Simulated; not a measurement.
AlGa5Sb6 (zincblende [001] superlattice), computed twice by G0W0.

The cell holds 12 atoms: 5 Ga, 6 Sb and 1 Al. Its edges and angles: a = 4.291 Å, b = 4.291 Å, c = 18.115 Å, α = 90.0°, β = 90.0°, γ = 90.0°. It derives from GaSb. Regions: GaSb, 10 atoms (5 Ga and 5 Sb); AlSb, 2 atoms (1 Al and 1 Sb). The structure's axis is c.

```xyz
12
Lattice="4.2908 0.0000 0.0000 0.0000 4.2910 0.0000 0.0000 0.0000 18.1154" Properties=species:S:1:pos:R:3 pbc="T T T"
Ga    0.0000    0.0000    0.7751
Sb    2.1454    0.0000    2.2788
Ga    2.1454    2.1455    3.7825
Sb    0.0000    2.1455    5.2871
Ga    0.0000    0.0000    6.7916
Sb    2.1454    0.0000    8.2962
Ga    2.1454    2.1455    9.8008
Sb    0.0000    2.1455   11.3046
Ga    0.0000    0.0000   12.8081
Sb    2.1454    0.0000   14.3175
Al    2.1454    2.1455   15.8492
Sb    0.0000    2.1455   17.3811
```

The structure was relaxed with LDA. The runs that relaxed it are not among those shown. Spin-orbit coupling is left out unless a run names it.

The first (start LDA, 4×4×2 mesh, 1391 empty bands, screening to 150 eV, PAW set soft_1 files; 1 × NVIDIA H100 80GB HBM3 (shared by 6 runs) with 3 threads of AMD EPYC 7R13 (Zen 3), shared host) gave, on its mesh: starting gap 0.25 eV, G0W0 gap 0.87 eV, RPA ε∞ (mean) 257.95, 8.3 min.

Question: The second changes empty bands from 1391 to 351 and screening cutoff (eV) from 150.0 to 60. What does it give?

It gave: starting gap 0.25 eV, G0W0 gap 0.82 eV, RPA ε∞ (mean) 257.63, 83 s. The G0W0 gap moves by −0.05 eV, +0.00 eV from the start and −0.05 eV from the correction.

Limits: not at the basis limit; screening runs away on this mesh; no spin-orbit coupling; coarse k mesh.

[Paths, hosts, dates, memory and timing lines, banners, echoed tables and standing remarks are left out of the program output.]

[Logs are printed without paths, hosts, clocks, repeated set-up lines and the standing remarks that a program may print on its own settings, such as how far it seeks lower states.]

[Runs of the session that timed out or met a known fault of the program may be left out.]

[Cells called generated may have been cut or substituted from an entry of the Crystallography Open Database or the Materials Project.]

[Hosts, paths, dates, database ids (printed as entryN), source tags and the programs' standing remarks are cut or masked in the printed files.]
